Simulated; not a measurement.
# 1T-ZnBr2 monolayer in a perpendicular field

What dipole does a perpendicular field induce in the 1T-ZnBr2 monolayer, and does the gap follow? A positive field points along +c.

Main program and level: unnamed code; plane-wave DFT, RPBE-D3(BJ), built-in PAW (set soft_1); PAW set soft_1, in the first sound run; inputs show where later runs differ.

**1. The structure**

The cell holds 3 atoms: 2 Br and 1 Zn. Cell: a = 3.315 Å, b = 3.315 Å, c = 36.627 Å, α = 90.0°, β = 90.0°, γ = 120.0°. Vacuum lies along c.

**2. Relaxation**

The starting cell is a guess, so the in-plane lattice and the atoms are relaxed first, with the slab cut off from its images along the normal.

Contents of input.yaml:

```yaml
crystal:
  lattice:
    - [3.314594, 0.0, 0.0]
    - [-1.657297, 2.8705226072, 0.0]
    - [0.0, 0.0, 36.6266327694]
  atoms:
    - { symbol: Br, position: [0.6666666667, 0.3333333333, 0.461412877] }
    - { symbol: Zn, position: [0.0, 0.0, 0.5] }
    - { symbol: Br, position: [0.3333333333, 0.6666666667, 0.538587123] }
  periodic: [true, true, false]
kpoints:
  mp_grid: { grid: [12, 12, 1] }
hamiltonian:
  xc: rpbe
  dispersion: d3bj
  pseudopotentials: { kind: paw, paw: { folder: soft_1 } }
scf:
  occupations: { method: fermi_dirac, width: 0.05 }
  convergence: { dr2_threshold: 1.0e-09 }
relax:
  f_tol: 0.004
  max_steps: 90
  cell: {}
output:
  write_potential: true
  write_density: true
  volumetric_format: npy
```

Launch:

```bash
> dft run input.yaml --threads 4 --pin off --max-ram 6144MiB --backend cpu --events-out ev --progress --plain --runs-dir out
```

Numbers of over 12 decimals in the logs are rounded to 6 here.

Log:

```text
Warning: relax.cell: scf.convergence.dr2_threshold = 1e-9 eV is looser than the 1.82345870707e-10 eV advised for a relaxation that steers and ends on the stress (1e-10 eV for each atom of the cell: 3, times the square of relax.cell.stress_2d_tol = 0.05 N/m over 12.8 Å (the atoms' height at the walk's start and 5 Å past either face), 3.898e-2 GPa, over a crystal's default 0.05). What an SCF threshold leaves in a stress goes as its square root, and in the free energy as the threshold itself, and one threshold admits the most on a small cell: [figures from the program's tests cut] Set scf.convergence.dr2_threshold to 1.82345870707e-10 eV or tighter. [rest of the remark cut]
Engine: dft, x86_64-unknown-linux-gnu
Pseudopotentials: kind: paw
Pseudopotential: Br, paw, valence charge 7, recommended cutoff 420 eV (normal), soft_1/Br.paw
Pseudopotential: Zn, paw, valence charge 12, recommended cutoff 420 eV (normal), soft_1/Zn.paw
Functional definition: RPBE
  parameter kappa = 0.804
  parameter beta = 0.066725
  exchange = rpbe_x(kappa = kappa, mu = beta*pi^2/3)
  correlation = pbe_c(beta = beta)
Crystal: 3 atoms, lattice volume = 348.488 Å³
Basis set: ecut = 420 eV, 6939 PW (Γ), exchange–correlation on 48×48×500 points (8 copies of the dense FFT grid, shifted against one another)
Bands: 17, of which v1, the nominal top of the filled ones, is band 13 counted from 1 (12 counted from 0)
Symmetry: 12 space group operations
Space group: P-3m1 (ITA 164), of the structure as read, at distance tolerance 7.0e-5 Å
k-points: 19 of 144
Non-local potential: Br, projectors of the file, l = 0: 2, l = 1: 2, l = 2: 2
Non-local potential: Zn, projectors of the file, l = 0: 2, l = 1: 2, l = 2: 3, l = 3: 1
PAW form: soft (Blöchl's): semilocal exchange-correlation on the pseudo side does not see the compensation charge
PAW frozen core: Br, regenerated for the run's functional, and the local potential with it (the file was generated under x = pbe(κ = 0.804, μ = 0.219515), c = pbe(β = 0.066725))
PAW frozen core: Zn, regenerated for the run's functional, and the local potential with it (the file was generated under x = pbe(κ = 0.804, μ = 0.219515), c = pbe(β = 0.066725))
PAW one-centre angular grid: Br, 110 points (default); XC on 64 Gauss nodes
PAW one-centre angular grid: Zn, 590 points (default); XC on 64 Gauss nodes
Initial density: superposition of atomic densities (neutral atoms: chi_scale 0, normalization atom)
Initial wavefunctions: pseudopotential atomic-orbital guess
Functional: x = rpbe, c = pbe(β = 0.066725)
SCF iter   1: F=—  HF=-8908.371822 eV  |F-HF|=—  |Δ(HF+E_count)|=         —  Δρ=1.29e-2  dr2=8.77e-1  ethr=3.10e-3  ⟨swp⟩=15.7  Hψ=3607  notcnv=0
preconditioner: auto → Resta (q_TF=auto, 1.770 Å⁻¹)  ε∞=1.7  [insulator: Δε(μ)=3.807 eV  Ē_g=12.290 eV  σ=0.050 eV  W_gap=1.00  n_scr=20 (ndim 8)  ℏωp=10.1 eV  f_vac=0.808  D(μ)=0.00/eV (n_scr^D=0)  ε∞_Penn≈1.7  vacuum switching on, ρ_ref=1.1e-2 e/Å³]
SCF iter   2: F=—  HF=-8908.135427 eV  |F-HF|=—  |Δ(HF+E_count)|=   2.36e-1  Δρ=9.22e-3  dr2=1.47e-1  ethr=3.10e-3  ⟨swp⟩=3.4  Hψ=816  notcnv=0
SCF iter   3: F=—  HF=-8908.109298 eV  |F-HF|=—  |Δ(HF+E_count)|=   2.61e-2  Δρ=2.93e-3  dr2=2.77e-2  ethr=5.66e-4  ⟨swp⟩=3.4  Hψ=1022  notcnv=0
SCF iter   4: F=—  HF=-8908.106684 eV  |F-HF|=—  |Δ(HF+E_count)|=   2.61e-3  Δρ=1.68e-3  dr2=3.79e-3  ethr=1.06e-4  ⟨swp⟩=2.4  Hψ=666  notcnv=0
SCF iter   5: F=—  HF=-8908.107889 eV  |F-HF|=—  |Δ(HF+E_count)|=   1.21e-3  Δρ=3.46e-4  dr2=7.00e-4  ethr=1.46e-5  ⟨swp⟩=3.5  Hψ=937  notcnv=0
SCF iter   6: F=—  HF=-8908.107838 eV  |F-HF|=—  |Δ(HF+E_count)|=   5.14e-5  Δρ=5.53e-5  dr2=1.01e-5  ethr=2.69e-6  ⟨swp⟩=3.4  Hψ=740  notcnv=0
SCF iter   7: F=—  HF=-8908.107848 eV  |F-HF|=—  |Δ(HF+E_count)|=   9.96e-6  Δρ=1.27e-5  dr2=3.18e-7  ethr=3.90e-8  ⟨swp⟩=3.3  Hψ=752  notcnv=0
SCF iter   8: F=—  HF=-8908.107785 eV  |F-HF|=—  |Δ(HF+E_count)|=   6.31e-5  Δρ=4.46e-6  dr2=4.21e-8  ethr=1.22e-9  ⟨swp⟩=2.9  Hψ=751  notcnv=0
SCF iter   9: F=-8908.107785 eV  HF=-8908.107785 eV  |F-HF|=7.64e-11  |Δ(HF+E_count)|=   8.69e-8  Δρ=3.43e-7  dr2=2.84e-10  ethr=3.85e-12  ⟨swp⟩=11.7  Hψ=3507  notcnv=0
SCF 1 converged in 9 iterations: F = -8908.107785 eV  dr2 = 2.84e-10
  greatest PAW one-centre occupation: 0.990 electrons in one spin orbital (limit 2), on the Zn atom at site 1 (counted from 0), in its partial waves of l = 2
relax step   1: F+E_penalty+E_count = -8908.10778511 eV  Δ(F+E_penalty+E_count) = +0.000e0 eV  max|allowed force component| = 2.180e0 eV/Å  Δτ_max = 0.0000 Å  P = +12.355 N/m  Ω = 348.488 Å³  fix = [c, alpha, beta]  reactions: c +0.000 N/m  (9 SCF iters, accepted)
Crystal: 3 atoms, lattice volume = 376.585 Å³
Basis set: ecut = 420 eV, 7311 PW (Γ), exchange–correlation on 48×48×500 points (8 copies of the dense FFT grid, shifted against one another)
Initial density: handed on by an earlier stage of this run
Initial wavefunctions: those handed on with the density
iter 1 solved again at ethr=1.09e-4 eV; its pass at ethr=3.10e-3 eV (dr2=2.84e-2 eV) is discarded
SCF iter   1: F=—  HF=-8908.698164 eV  |F-HF|=—  |Δ(HF+E_count)|=         —  Δρ=1.86e-3  dr2=2.78e-2  ethr=1.09e-4  ⟨swp⟩=2.3  Hψ=3182  notcnv=0
preconditioner: auto → Resta (q_TF=auto, 1.747 Å⁻¹)  ε∞=1.7  [insulator: Δε(μ)=3.410 eV  Ē_g=11.927 eV  σ=0.050 eV  W_gap=1.00  n_scr=20 (ndim 8)  ℏωp=9.8 eV  f_vac=0.805  D(μ)=0.00/eV (n_scr^D=0)  ε∞_Penn≈1.7  vacuum switching on, ρ_ref=1.0e-2 e/Å³]
SCF iter   2: F=—  HF=-8908.694581 eV  |F-HF|=—  |Δ(HF+E_count)|=   3.58e-3  Δρ=8.76e-4  dr2=2.55e-3  ethr=1.07e-4  ⟨swp⟩=2.6  Hψ=537  notcnv=0
SCF iter   3: F=—  HF=-8908.695314 eV  |F-HF|=—  |Δ(HF+E_count)|=   7.33e-4  Δρ=4.82e-4  dr2=6.80e-4  ethr=9.82e-6  ⟨swp⟩=2.5  Hψ=632  notcnv=0
SCF iter   4: F=—  HF=-8908.695665 eV  |F-HF|=—  |Δ(HF+E_count)|=   3.51e-4  Δρ=3.01e-4  dr2=1.79e-4  ethr=2.61e-6  ⟨swp⟩=2.9  Hψ=678  notcnv=0
SCF iter   5: F=—  HF=-8908.695653 eV  |F-HF|=—  |Δ(HF+E_count)|=   1.23e-5  Δρ=4.74e-5  dr2=6.86e-6  ethr=6.87e-7  ⟨swp⟩=2.5  Hψ=614  notcnv=0
SCF iter   6: F=—  HF=-8908.695680 eV  |F-HF|=—  |Δ(HF+E_count)|=   2.68e-5  Δρ=1.56e-5  dr2=7.25e-7  ethr=2.64e-8  ⟨swp⟩=3.3  Hψ=736  notcnv=0
SCF iter   7: F=—  HF=-8908.695616 eV  |F-HF|=—  |Δ(HF+E_count)|=   6.35e-5  Δρ=2.14e-6  dr2=1.33e-8  ethr=2.79e-9  ⟨swp⟩=2.7  Hψ=644  notcnv=0
SCF iter   8: F=—  HF=-8908.695616 eV  |F-HF|=—  |Δ(HF+E_count)|=   2.05e-8  Δρ=8.33e-7  dr2=1.54e-9  ethr=5.10e-11  ⟨swp⟩=3.3  Hψ=810  notcnv=0
[...]
SCF iter   1: F=—  HF=-8908.770685 eV  |F-HF|=—  |Δ(HF+E_count)|=         —  Δρ=8.25e-4  dr2=3.71e-3  ethr=1.43e-5  ⟨swp⟩=3.3  Hψ=3295  notcnv=0
preconditioner: auto → Resta (q_TF=auto, 1.730 Å⁻¹)  ε∞=1.6  [insulator: Δε(μ)=3.559 eV  Ē_g=11.845 eV  σ=0.050 eV  W_gap=1.00  n_scr=20 (ndim 8)  ℏωp=9.5 eV  f_vac=0.808  D(μ)=0.00/eV (n_scr^D=0)  ε∞_Penn≈1.6  vacuum switching on, ρ_ref=1.0e-2 e/Å³]
SCF iter   2: F=—  HF=-8908.769820 eV  |F-HF|=—  |Δ(HF+E_count)|=   8.64e-4  Δρ=3.88e-4  dr2=7.30e-4  ethr=1.43e-5  ⟨swp⟩=2.3  Hψ=576  notcnv=0
SCF iter   3: F=—  HF=-8908.769739 eV  |F-HF|=—  |Δ(HF+E_count)|=   8.09e-5  Δρ=7.68e-5  dr2=2.52e-5  ethr=2.81e-6  ⟨swp⟩=2.2  Hψ=604  notcnv=0
SCF iter   4: F=—  HF=-8908.769746 eV  |F-HF|=—  |Δ(HF+E_count)|=   6.53e-6  Δρ=4.09e-5  dr2=4.91e-6  ethr=9.68e-8  ⟨swp⟩=3.0  Hψ=763  notcnv=0
SCF iter   5: F=—  HF=-8908.769748 eV  |F-HF|=—  |Δ(HF+E_count)|=   2.09e-6  Δρ=1.32e-5  dr2=5.70e-7  ethr=1.89e-8  ⟨swp⟩=2.4  Hψ=578  notcnv=0
SCF iter   6: F=—  HF=-8908.769684 eV  |F-HF|=—  |Δ(HF+E_count)|=   6.40e-5  Δρ=5.62e-6  dr2=1.44e-7  ethr=2.19e-9  ⟨swp⟩=3.1  Hψ=728  notcnv=0
SCF iter   7: F=—  HF=-8908.769684 eV  |F-HF|=—  |Δ(HF+E_count)|=   5.77e-9  Δρ=1.15e-6  dr2=4.28e-9  ethr=5.54e-10  ⟨swp⟩=2.4  Hψ=591  notcnv=0
SCF iter   8: F=-8908.769684 eV  HF=-8908.769684 eV  |F-HF|=2.00e-10  |Δ(HF+E_count)|=   1.28e-8  Δρ=2.65e-7  dr2=2.10e-10  ethr=3.85e-12  ⟨swp⟩=12.0  Hψ=2858  notcnv=0
SCF 3 converged in 8 iterations: F = -8908.769684 eV  dr2 = 2.10e-10
relax step   3: F+E_penalty+E_count = -8908.76968403 eV  Δ(F+E_penalty+E_count) = -7.407e-2 eV  max|allowed force component| = 1.238e-1 eV/Å  Δτ_max = 0.0241 Å  P = +0.910 N/m  Ω = 399.853 Å³  energy of the carried Pulay correction = -4.026e-3 eV  fix = [c, alpha, beta]  reactions: c +0.000 N/m  (8 SCF iters, accepted)
[...]
relax step   4: F+E_penalty+E_count = -8908.77528004 eV  Δ(F+E_penalty+E_count) = -5.596e-3 eV  max|allowed force component| = 2.123e-2 eV/Å  Δτ_max = 0.0011 Å  P = +0.124 N/m  Ω = 407.035 Å³  energy of the carried Pulay correction = -4.520e-3 eV  fix = [c, alpha, beta]  reactions: c +0.000 N/m  (7 SCF iters, accepted)
[...]
relax step   5: F+E_penalty+E_count = -8908.77534144 eV  Δ(F+E_penalty+E_count) = -6.139e-5 eV  max|allowed force component| = 1.969e-3 eV/Å  Δτ_max = 0.0011 Å  P = +0.007 N/m  Ω = 407.941 Å³  energy of the carried Pulay correction = -4.582e-3 eV  fix = [c, alpha, beta]  reactions: c +0.000 N/m  (6 SCF iters, accepted)
Initial wavefunctions: pseudopotential atomic-orbital guess (no wavefunctions were taken with the density)
iter 1 solved again at ethr=2.63e-6 eV; its pass at ethr=3.10e-3 eV (dr2=6.84e-4 eV) is discarded
SCF iter   1: F=—  HF=-8908.768262 eV  |F-HF|=—  |Δ(HF+E_count)|=         —  Δρ=4.40e-4  dr2=4.63e-5  ethr=2.63e-6  ⟨swp⟩=3.9  Hψ=4430  notcnv=0
preconditioner: auto → Resta (q_TF=auto, 1.724 Å⁻¹)  ε∞=1.6  [insulator: Δε(μ)=3.595 eV  Ē_g=11.787 eV  σ=0.050 eV  W_gap=1.00  n_scr=20 (ndim 8)  ℏωp=9.4 eV  f_vac=0.807  D(μ)=0.00/eV (n_scr^D=0)  ε∞_Penn≈1.6  vacuum switching on, ρ_ref=1.0e-2 e/Å³]
SCF iter   2: F=—  HF=-8908.776318 eV  |F-HF|=—  |Δ(HF+E_count)|=   8.06e-3  Δρ=2.83e-4  dr2=7.37e-5  ethr=1.78e-7  ⟨swp⟩=3.2  Hψ=800  notcnv=0
SCF iter   3: F=—  HF=-8908.779314 eV  |F-HF|=—  |Δ(HF+E_count)|=   3.00e-3  Δρ=9.71e-5  dr2=2.29e-5  ethr=1.78e-7  ⟨swp⟩=2.5  Hψ=699  notcnv=0
SCF iter   4: F=—  HF=-8908.779618 eV  |F-HF|=—  |Δ(HF+E_count)|=   3.05e-4  Δρ=7.25e-6  dr2=9.59e-8  ethr=8.79e-8  ⟨swp⟩=2.3  Hψ=628  notcnv=0
SCF iter   5: F=—  HF=-8908.779615 eV  |F-HF|=—  |Δ(HF+E_count)|=   3.02e-6  Δρ=2.47e-6  dr2=1.88e-8  ethr=3.69e-10  ⟨swp⟩=3.7  Hψ=873  notcnv=0
SCF iter   6: F=—  HF=-8908.779617 eV  |F-HF|=—  |Δ(HF+E_count)|=   2.04e-6  Δρ=4.72e-7  dr2=3.08e-9  ethr=7.23e-11  ⟨swp⟩=2.4  Hψ=607  notcnv=0
iter 7 met the thresholds in force, and the SCF goes on: an eigenvalue changes by 2.16 meV, over its tolerance of 1.08 meV (output.eigenvalues, Limitations)
SCF iter   7: F=-8908.779617 eV  HF=-8908.779617 eV  |F-HF|=1.97e-8  |Δ(HF+E_count)|=   4.08e-8  Δρ=2.40e-7  dr2=1.50e-10  ethr=3.85e-12  ⟨swp⟩=18.5  Hψ=3246  notcnv=0
SCF iter   8: F=-8908.779617 eV  HF=-8908.779617 eV  |F-HF|=5.78e-10  |Δ(HF+E_count)|=   1.92e-8  Δρ=2.67e-8  dr2=3.44e-12  ethr=1.00e-12  ⟨swp⟩=7.7  Hψ=2348  notcnv=0
SCF 6 converged in 8 iterations: F = -8908.779617 eV  dr2 = 3.44e-12
relax step   6: F+E_penalty+E_count = -8908.77961743 eV  Δ(F+E_penalty+E_count) = -4.276e-3 eV  max|allowed force component| = 2.513e-3 eV/Å  Δτ_max = 0.0000 Å  P = +0.016 N/m  Ω = 407.941 Å³  fix = [c, alpha, beta]  reactions: c +0.000 N/m  stress off target by 1.62e-2 N/m on what of the cell is left free  SCF on the basis re-selected at this cell (its energy is not comparable with the rows above)  (8 SCF iters)
basis re-selected at this cell: Δ(F+E_penalty+E_count) = -4.276e-3 eV, ΔP = +0.009 N/m vs the last step (what re-selecting the basis moved, of the pressure what is left beyond the Pulay correction that the steps carried, after the strain that the cell walked since its last selection, with what the two solves' SCF thresholds leave and, on support functions, any second-order correction that the steps lacked; it is no m [...]
SCF converged after 8 iterations
an eigenvalue changed by more than its tolerance at an iteration that met the thresholds in force, so the SCF went on 1 time: the last check found none over its tolerance
Free energy (F): -8908.779617 eV
Harris-Foulkes:  -8908.779617 eV  (|F-HF|=5.78e-10)
Internal energy: -8908.779617 eV  (E = F + TS)
E sigma→0 (E₀):  -8908.779617 eV
Fermi energy:    -4.728414 eV
--- Per-component energies (eV) ---
  E_band       = -307.088631
  E_kinetic    = 411.848845
  E_local      = -45088.649921  (includes V_loc(G=0)·N_el)
  E_nonlocal   = 926.976622
  E_hartree    = 22071.999595
  E_xc         = -473.332082
  E_vxc        = -268.484004  (∫ρ·V_xc dr)
  E_paw        = -6544.684517  (= ΣΔE_a)
  E_vpaw       = -432.778976  (= ΣTr[D̂ρ^β])
  E_aug_tail   = -0.000270  (compensation charges beyond the density's cutoff)
  E_ewald      = 19790.452557
  E_disp       = -3.197467  (pairwise vdW)
  E_core_change = -0.192979  (= ΣΔE_core)
  E_smearing   = -0.000000  (= −TS)
  E_closure    = -0.000000  (closes the sum)
  Σ components = -8908.779617   (vs F -8908.779617, Δ=0.00e0)
--- Forces (eV/Å), atoms counted from 1 ---
  atom   1  Br     0.00000000    -0.00000000     0.00251305
  atom   2  Zn     0.00000000     0.00000000     0.00000000
  atom   3  Br     0.00000000     0.00000000    -0.00251305
  max |Σ_I F_I| component: 4.34e-19 eV/Å
--- 2D stress c σ (N/m, compression-positive) ---
        0.016171       0.000000      -0.000000
        0.000000       0.016171       0.000000
       -0.000000       0.000000       0.000000
  P = ½ c Tr σ = 0.0162 N/m
--- Band table (eV; the first three rows and the last of 19) ---
  k-point 0: bands = [... 9 lower, -6.9175, -6.9175, -6.5582, -6.5582, -2.5204, -0.8066 (-0.8066°), -0.3669, -0.2219]
  k-point 1: bands = [... 9 lower, -7.3277, -7.0525, -6.8468, -6.5569, -2.2297, -0.5194 (-0.5195°), -0.1929, -0.1502]
  k-point 2: bands = [... 9 lower, -7.7465, -7.5069, -7.3587, -6.5997, -1.7414, -0.3764 (-0.3765°), -0.0811, 0.4533]
  k-point 18: bands = [... 9 lower, -9.6845, -9.4324, -7.4703, -7.4703, -2.1043, 0.9756, 0.9756, 2.9995]
  ° read free of the cell's end (the report's vacuum.weakly_bound_levels)
--- Relaxed structure (5 steps of the walk, 5 accepted, 1 SCFs on fresh bases) ---
  F+E_penalty+E_count = -8908.77961743 eV   max|allowed force component| = 2.513e-3 eV/Å   (the final SCF, on the basis selected at the relaxed cell)
  cell:  # Å, volume = 407.9410 Å³
    - [3.586203, 0.0, 0]
    - [-1.793102, 3.105743, 0]
    - [0, 0, 36.6266327694]
  atoms:
    - { symbol: Br, position: [0.666667, 0.333333, 0.459414] }
    - { symbol: Zn, position: [0, 0, 0.5] }
    - { symbol: Br, position: [0.333333, 0.666667, 0.540586] }
```

Run time: 36 s. Hardware: 4 threads of AMD EPYC 7571, shared host; peak memory 0.78 GiB; 2.2 min of CPU time.

Relaxation path:

| step | energy less that of the first step (eV) | largest force component (eV/Å) | volume (Å³) |
| --- | --- | --- | --- |
| 1 | 0.0000 | 2.1804 | 348.49 |
| 2 | -0.5878 | 0.3109 | 376.59 |
| 3 | -0.6619 | 0.1238 | 399.85 |
| 4 | -0.6675 | 0.0212 | 407.03 |
| 5 | -0.6676 | 0.0020 | 407.94 |
| 6* | -0.6718 | 0.0025 | 407.94 |

Relaxation steps marked * repeat the geometry before them on a plane-wave basis chosen anew for their cell, so energy and pressure can jump there.

The run keeps the 12 symmetry operations that it works with, so distortions that break them were not tested.

```csv
cell as run,before,after,change
a (Å),3.315,3.586,+8.2 %
b (Å),3.315,3.586,+8.2 %
```

The atoms that moved most (Å, along periodic axes as changes of fractional coordinates times the final cell, across vacuum about the mean position):

```
atom     dx     dy      dz  length
 Br1  0.000  0.000  -0.073   0.073
 Br3  0.000  0.000   0.073   0.073
```

The relaxed structure:

```cif
data_structure
_symmetry_space_group_name_H-M 'P 1'
_symmetry_Int_Tables_number 1
_cell_length_a 3.5862
_cell_length_b 3.5862
_cell_length_c 36.6266
_cell_angle_alpha 90.000
_cell_angle_beta 90.000
_cell_angle_gamma 120.000
_cell_volume 407.94
loop_
_atom_site_label
_atom_site_type_symbol
_atom_site_fract_x
_atom_site_fract_y
_atom_site_fract_z
_atom_site_occupancy
Br1 Br 0.66667 0.33333 0.45941 1
Zn2 Zn 0.00000 0.00000 0.50000 1
Br3 Br 0.33333 0.66667 0.54059 1
```

Numbers from this step:

```
gap on the k-mesh : 3.596 eV
```

The lattice constant a goes from 3.315 to 3.586 Å.

(Part 1 of 4 ends here.)

[Logs are printed without paths, hosts, clocks, repeated set-up lines and the standing remarks that a program may print on its own settings, such as how far it seeks lower states.]

[Hosts, paths, dates, database ids (printed as entryN), source tags and the programs' standing remarks are cut or masked in the printed files.]

[Maps of the electrostatic potential energy from the program leave out the sawtooth potential of an applied field or a dipole correction, so their vacuum need not be flat; planar profiles and work functions include it.]
